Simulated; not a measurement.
**F-CC-F chair bilayer (AB) in a perpendicular field**

Wanted: the out-of-plane response of the F-CC-F chair bilayer (AB). A positive field points along +c.

Method: plane-wave DFT, PBE-D3(BJ), built-in PAW, in the first sound run; inputs show where later runs differ.

This is a report of a sequence of runs, with most program output left out.

In doubt: Bader basins on short bonds can need a finer grid (steps 3, 8), which would bear on Bader charges.

## 1. Starting point

The cell holds 8 atoms: 4 F and 4 C. Cell: a = 2.508 Å, b = 2.508 Å, c = 27.033 Å, α = 90.0°, β = 90.0°, γ = 120.0°. Regions: layer 1: F-CC-F chair, 4 atoms (2 F and 2 C); layer 2: F-CC-F chair, 4 atoms (2 F and 2 C). Vacuum lies along c.

As a file:

```cif
data_structure
_symmetry_space_group_name_H-M 'P 1'
_symmetry_Int_Tables_number 1
_cell_length_a 2.5080
_cell_length_b 2.5080
_cell_length_c 27.0333
_cell_angle_alpha 90.000
_cell_angle_beta 90.000
_cell_angle_gamma 120.000
_cell_volume 147.26
loop_
_atom_site_label
_atom_site_type_symbol
_atom_site_fract_x
_atom_site_fract_y
_atom_site_fract_z
_atom_site_occupancy
F1 F 0.66667 0.33333 0.33292 1
C2 C 0.66667 0.33333 0.38212 1
C3 C 0.33333 0.66667 0.40086 1
F4 F 0.33333 0.66667 0.45006 1
F5 F 0.00000 0.00000 0.54994 1
C6 C 0.00000 0.00000 0.59914 1
C7 C 0.66667 0.33333 0.61788 1
F8 F 0.66667 0.33333 0.66708 1
```

## 2. Relaxing the slab

The starting cell is a guess, so the in-plane lattice and the atoms are relaxed first, with the slab cut off from its images along the normal. The program lengthens the vector along the normal by itself, so c and the volume that it reports differ from the typed ones.

The input, input.yaml:

```yaml
crystal:
  lattice:
    - [2.508, 0.0, 0.0]
    - [-1.254, 2.1719917127, 0.0]
    - [0.0, 0.0, 27.0333333333]
  atoms:
    - { symbol: F, position: [0.6666666667, 0.3333333333, 0.3329223181] }
    - { symbol: C, position: [0.6666666667, 0.3333333333, 0.3821208385] }
    - { symbol: C, position: [0.3333333333, 0.6666666667, 0.4008631319] }
    - { symbol: F, position: [0.3333333333, 0.6666666667, 0.4500616523] }
    - { symbol: F, position: [0.0, 0.0, 0.5499383477] }
    - { symbol: C, position: [0.0, 0.0, 0.5991368681] }
    - { symbol: C, position: [0.6666666667, 0.3333333333, 0.6178791615] }
    - { symbol: F, position: [0.6666666667, 0.3333333333, 0.6670776819] }
  periodic: [true, true, false]
kpoints:
  mp_grid: { grid: [18, 18, 1] }
hamiltonian:
  xc: pbe
  dispersion: d3bj
scf:
  occupations: { method: fermi_dirac, width: 0.05 }
  convergence: { dr2_threshold: 1.0e-09 }
relax:
  f_tol: 0.004
  max_steps: 90
  cell: {}
output:
  write_potential: true
  write_density: true
  volumetric_format: npy
```

Run with:

```bash
$ dft run input.yaml --threads 4 --pin off --max-ram 6144MiB --backend cpu --events-out ev --progress --plain --runs-dir out
```

Wall time 3.5 min (4 threads of Arm Neoverse N1, shared host); peak memory 0.68 GiB.

Step by step:

```csv
step,energy less that of the first step (eV),largest force component (eV/Å),volume (Å³)
1,0.0000,1.7545,228.06
2,-0.2907,0.8336,238.37
3,-0.3343,0.1583,242.29
4,-0.3335,0.0245,243.28
5,-0.3342,0.0107,243.02
6,-0.3343,0.0039,242.96
7*,-0.3872,0.0100,242.96
8,-0.3862,0.0004,244.45
9,-0.3858,0.0002,244.65
10*,-0.3897,0.0005,244.65
11,-0.3896,0.0000,244.70
12*,-0.3897,0.0000,244.70
```

Relaxation steps marked * repeat the geometry before them on a plane-wave basis chosen anew for their cell, so energy and pressure can jump there.

The run keeps the 12 symmetry operations that it works with, so distortions that break them were not tested.

| cell as run | before | after | change |
| --- | --- | --- | --- |
| a (Å) | 2.508 | 2.598 | +3.6 % |
| b (Å) | 2.508 | 2.598 | +3.6 % |

The atoms that moved most (Å, along periodic axes as changes of fractional coordinates times the final cell, across vacuum about the mean position):

```csv
atom,dx,dy,dz,length
F8,0.000,0.000,0.071,0.071
F1,0.000,0.000,-0.071,0.071
C6,0.000,0.000,0.044,0.044
C3,0.000,0.000,-0.044,0.044
C2,0.000,0.000,-0.029,0.029
C7,0.000,0.000,0.029,0.029
```

Numbers from this step:

- gap on the k-mesh: 3.089 eV

The lattice constant a goes from 2.508 to 2.598 Å.

## 3. Atoms held, field 0

A sawtooth potential applies the field, turning back in the middle of the vacuum. With the dipole correction the typed value is the field outside the slab. The induced dipole is small, so the SCF threshold is tight.

The cell differs from the one that the last finished run ended in (c 41.867 → 27.174 Å).

The input, input.yaml:

```yaml
crystal:
  lattice:
    - [2.5978529403, 0.0, 0.0]
    - [-1.2989264701, 2.2498066416, 0.0]
    - [0.0, 0.0, 27.1744836199]
  atoms:
    - { symbol: F, position: [0.6666666667, 0.3333333333, 0.3311930459] }
    - { symbol: C, position: [0.6666666667, 0.3333333333, 0.3816610032] }
    - { symbol: C, position: [0.3333333333, 0.6666666667, 0.399771972] }
    - { symbol: F, position: [0.3333333333, 0.6666666667, 0.4502288638] }
    - { symbol: F, position: [0.0, 0.0, 0.5497711362] }
    - { symbol: C, position: [0.0, 0.0, 0.600228028] }
    - { symbol: C, position: [0.6666666667, 0.3333333333, 0.6183389968] }
    - { symbol: F, position: [0.6666666667, 0.3333333333, 0.6688069541] }
kpoints:
  mp_grid: { grid: [24, 24, 1] }
  band_path:
    path: [[0, 0, 0], [0.5, 0, 0], [0.33333333, 0.33333333, 0], [0, 0, 0]]
    npoints: 16
hamiltonian:
  xc: pbe
  dispersion: d3bj
scf:
  occupations: { method: fermi_dirac, width: 0.02585 }
  convergence: { dr2_threshold: 1.0e-10 }
efield:
  axis: 3
  dipole_correction: true
  ramp_position: 0.97
  ramp_width: 0.06
  amplitude: 0
output:
  dos: { projected: true, e_range: [-6, 5] }
  bader: true
  write_potential: true
  write_density: true
  volumetric_format: npy
  elf: true
```

Run time: 77 s. Hardware: 4 threads; peak memory 0.6 GiB; 3.6 min of CPU time.

This step gave:

```yaml
dipole_along_the_normal: -1.83e-6 e·Å
gap_along_the_path: 3.089 eV
smallest_direct_gap_along_the_path: 3.089 eV
ionisation_energy_upper_face: 7.692 eV
electron_affinity_upper_face: 4.602 eV
gap_the_smaller_of_path_and_mesh: 3.089 eV
```

Running mean over a fixed 2.7 Å (it still follows the layers) of the planar mean; the ramp of the sawtooth is left out. The electron's electrostatic potential energy less the Fermi level by z:

```
z (Å)  electron's electrostatic potential energy less the Fermi level (eV)
  3.5                                                                 6.13
  4.0                                                                 6.13
  4.5                                                                 6.13
  5.0                                                                 6.13
  5.5                                                                 6.13
  6.0                                                                 6.12
  6.5                                                                 6.11
  7.0                                                                 5.98
  7.5                                                                 4.76
  8.0                                                                 2.58
  8.5                                                                0.829
  9.0                                                                -2.51
  9.5                                                                -7.36
 10.0                                                                -10.3
 10.5                                                                -10.0
 11.0                                                                -10.3
 11.5                                                                -9.22
 12.0                                                                -4.79
 12.5                                                               -0.474
 13.0                                                                 1.51
 13.5                                                                 2.11
 14.0                                                                 1.82
 14.5                                                                0.479
 15.0                                                                -3.07
 15.5                                                                -7.89
 16.0                                                                -10.4
 16.5                                                                -10.0
 17.0                                                                -10.3
 17.5                                                                -8.79
 18.0                                                                -4.17
 18.5                                                              -0.0594
 19.0                                                                 1.92
 19.5                                                                 4.02
 20.0                                                                 5.75
 20.5                                                                 6.09
 21.0                                                                 6.12
 21.5                                                                 6.13
 22.0                                                                 6.13
 22.5                                                                 6.13
 23.0                                                                 6.13
 23.5                                                                 6.13
 24.0                                                                 6.13
```

The density of states has structure finer than the step of the table below, so its rows give means over 0.25 eV, whole bins alone (the curve runs from -6 to 3.51 eV). Peaks (eV: height): -5.560: 14.7, -5.150: 12.2, -3.020: 4.52.

Table of density of states by energy, zero at the Fermi level of the run, which the smearing sets inside the gap; means over each step:

| energy (eV) | density of states (states/eV a cell) |
| --- | --- |
| -5.75 | 2.59 |
| -5.50 | 9.62 |
| -5.25 | 7.64 |
| -5.00 | 7.58 |
| -4.75 | 4.94 |
| -4.50 | 1.80 |
| -4.25 | 1.89 |
| -4.00 | 1.91 |
| -3.75 | 2.00 |
| -3.50 | 2.18 |
| -3.25 | 2.57 |
| -3.00 | 3.41 |
| -2.75 | 2.15 |
| -2.50 | 1.58 |
| -2.25 | 1.25 |
| -2.00 | 1.02 |
| -1.75 | 0.852 |
| -1.50 | 0.112 |
| -1.25 | 0 |
| -1.00 | 0 |
| -0.75 | 0 |
| -0.50 | 0 |
| -0.25 | 0 |
| 0.00 | 0 |
| 0.25 | 0 |
| 0.50 | 0 |
| 0.75 | 0 |
| 1.00 | 0 |
| 1.25 | 0 |
| 1.50 | 0.0378 |
| 1.75 | 0.166 |
| 2.00 | 0.310 |
| 2.25 | 0.373 |
| 2.50 | 0.450 |
| 2.75 | 0.542 |
| 3.00 | 0.662 |
| 3.25 | 0.828 |

Projected DOS per atom over height of the atomic layer and energy from the Fermi level. Layers: F C C F F C C F from below.

Ten even steps from '0' (0.00 states/eV) to '9' (2.00 states/eV), each cell a mean:
```
00000000
00000000
00000000
00000000
00000000
00000000
00000000
00000000
00000000
00000000
00000000
00000000
00000000
00000000
11111111
21122112
10011001
10011001
20022002
70077007
90099009
30033003
```
Columns: height of the atomic layer (Å) from 9 to 18.2 (not evenly spaced); rows upwards: energy from the Fermi level (eV) from -5.96 to 3.49.

Electronic bands along the path, in eV, zero at the Fermi level of the run, which the smearing sets inside the gap:

| point | band 19 | band 20 | band 21 | band 22 | band 23 | band 24 | band 25 | band 26 |
| --- | --- | --- | --- | --- | --- | --- | --- | --- |
| Γ | -1.57 | -1.57 | -1.57 | -1.57 | 1.52 | 1.79 | 5.82 | 5.83 |
| halfway | -4.06 | -4.02 | -2.48 | -2.46 | 3.21 | 3.34 | 6.19 | 6.36 |
| M | -5.16 | -5.13 | -3.01 | -2.99 | 3.88 | 3.89 | 7.13 | 7.30 |
| halfway | -5.30 | -5.26 | -3.77 | -3.75 | 5.79 | 5.85 | 7.55 | 7.63 |
| K | -5.24 | -5.18 | -4.57 | -4.57 | 7.38 | 7.38 | 7.38 | 7.39 |
| halfway | -4.10 | -4.04 | -3.09 | -3.09 | 4.03 | 4.19 | 7.23 | 7.31 |
| Γ | -1.57 | -1.57 | -1.57 | -1.57 | 1.52 | 1.79 | 5.82 | 5.83 |

ELF in the ca plane at fractional y = 0.333, with atoms of F and C within 0.2 Å of it. It is the smooth field of the valence electrons, not physical close to the nuclei.

Ten even steps from '0' (0.00) to '9' (0.83), each cell a mean:
```
00000000000000000269984599611321000232138974
00000000000000000379888446510000000000026646
00000000000000000379669414410000000000025217
00000000000000000279987568510110000010027756
00000000000000000158973599612442000343138984
00000000000000000012321378525874002687337861
00000000000000000000000267526985002798436751
00000000000000000024531488524774001576337972
```
Columns run along c (16.0 Å, from fractional 0.06 to 0.65 of the cell), rows up along a (2.6 Å). Atoms in or near the plane, at fractional coordinates: F at (0.33, 0.67), C at (0.38, 0.67), C at (0.62, 0.67).

Electrostatic potential energy in the ca plane at fractional y = 0.333, with atoms of F and C within 0.2 Å of it. With pseudopotentials it is smooth inside the atoms' cores, unlike the true potential.

Ten even steps from '0' (-50 eV) to '9' (5 eV), each cell a mean:
```
99999999999999999997567546889999999999987446
99999999999999999983115102789999999999985003
99999999999999999982003000689999999999983002
99999999999999999994226203789999999999985114
99999999999999999998778656889999999999987657
99999999999999999999998877788899999999887788
99999999999999999999999877788899999988877788
99999999999999999999998877789999999999887778
```
Columns run along c (16.0 Å, from fractional 0.06 to 0.65 of the cell; values clipped at the 3rd and 97th percentile), rows up along a (2.6 Å). Atoms in or near the plane, at fractional coordinates: F at (0.33, 0.67), C at (0.38, 0.67), C at (0.62, 0.67).

Valence density in the ca plane at fractional y = 0.333, with atoms of F and C within 0.2 Å of it. It is the smooth field of the valence electrons, not physical close to the nuclei.

Ten steps, logarithmic in the rise over the least value, from '0' (0 e/Å³) to '9' (12 e/Å³), each cell a mean:
```
00000000000000000025654455321210000122124554
00000000000000000137985555311100000011124555
00000000000000000148986555310000000000124555
00000000000000000036875555311110000011124555
00000000000000000024553454322221000122224543
00000000000000000001221244323431000233334432
00000000000000000001111234333431001244334432
00000000000000000012222344323331000233234432
```
Columns run along c (16.0 Å, from fractional 0.06 to 0.65 of the cell), rows up along a (2.6 Å). Atoms in or near the plane, at fractional coordinates: F at (0.33, 0.67), C at (0.38, 0.67), C at (0.62, 0.67).

The gap is 3.09 eV, with the valence edge 7.69 eV and the conduction edge 4.60 eV under the upper vacuum level.

## 4. Single point, field 0.1 V/Å

Changes to input.yaml since step 3:

```diff
@@ -30,6 +30,4 @@
   ramp_width: 0.06
-  amplitude: 0
+  amplitude: 0.1
 output:
-  dos: { projected: true, e_range: [-6, 5] }
-  bader: true
   write_potential: true
@@ -37,2 +35 @@
   volumetric_format: npy
-  elf: true
```

The job ended after 44 s (4 threads; peak memory 0.58 GiB).

The dipole is 0.0223 e·Å, and the gap 2.918 eV.

## 5. Single point, field -0.1 V/Å

Changes to input.yaml since step 4:

```diff
@@ -30,3 +30,3 @@
   ramp_width: 0.06
-  amplitude: 0.1
+  amplitude: -0.1
 output:
```

The job ended after 44 s (4 threads; peak memory 0.58 GiB; 1.7 min of CPU time).

The dipole is -0.0223 e·Å, and the gap 2.918 eV.

## 6. Single point, field 0.2 V/Å

Changes to input.yaml since step 5:

```diff
@@ -30,3 +30,3 @@
   ramp_width: 0.06
-  amplitude: -0.1
+  amplitude: 0.2
 output:
```

Wall time 45 s (4 threads); peak memory 0.58 GiB; 1.8 min of CPU time.

The dipole is 0.0445 e·Å, and the gap 2.690 eV.

## 7. Single point, field -0.2 V/Å

Changes to input.yaml since step 6:

```diff
@@ -30,3 +30,3 @@
   ramp_width: 0.06
-  amplitude: 0.2
+  amplitude: -0.2
 output:
```

The job ended after 46 s (4 threads; peak memory 0.58 GiB).

The dipole is -0.0445 e·Å, and the gap 2.690 eV.

## 8. Single point, field 0.35 V/Å

Changes to input.yaml since step 7:

```diff
@@ -30,4 +30,6 @@
   ramp_width: 0.06
-  amplitude: -0.2
+  amplitude: 0.35
 output:
+  dos: { projected: true, e_range: [-6, 5] }
+  bader: true
   write_potential: true
@@ -35 +37,2 @@
   volumetric_format: npy
+  elf: true
```

Elapsed: 91 s, on 4 threads; peak memory 0.59 GiB.

The dipole is 0.0779 e·Å, and the gap 2.324 eV.

(Part 1 of 2 ends here.)

[Logs are printed without paths, hosts, clocks, repeated set-up lines and the standing remarks that a program may print on its own settings, such as how far it seeks lower states.]

[Hosts, paths, dates, database ids (printed as entryN), source tags and the programs' standing remarks are cut or masked in the printed files.]

[Maps of the electrostatic potential energy from the program leave out the sawtooth potential of an applied field or a dipole correction, so their vacuum need not be flat; planar profiles and work functions include it.]
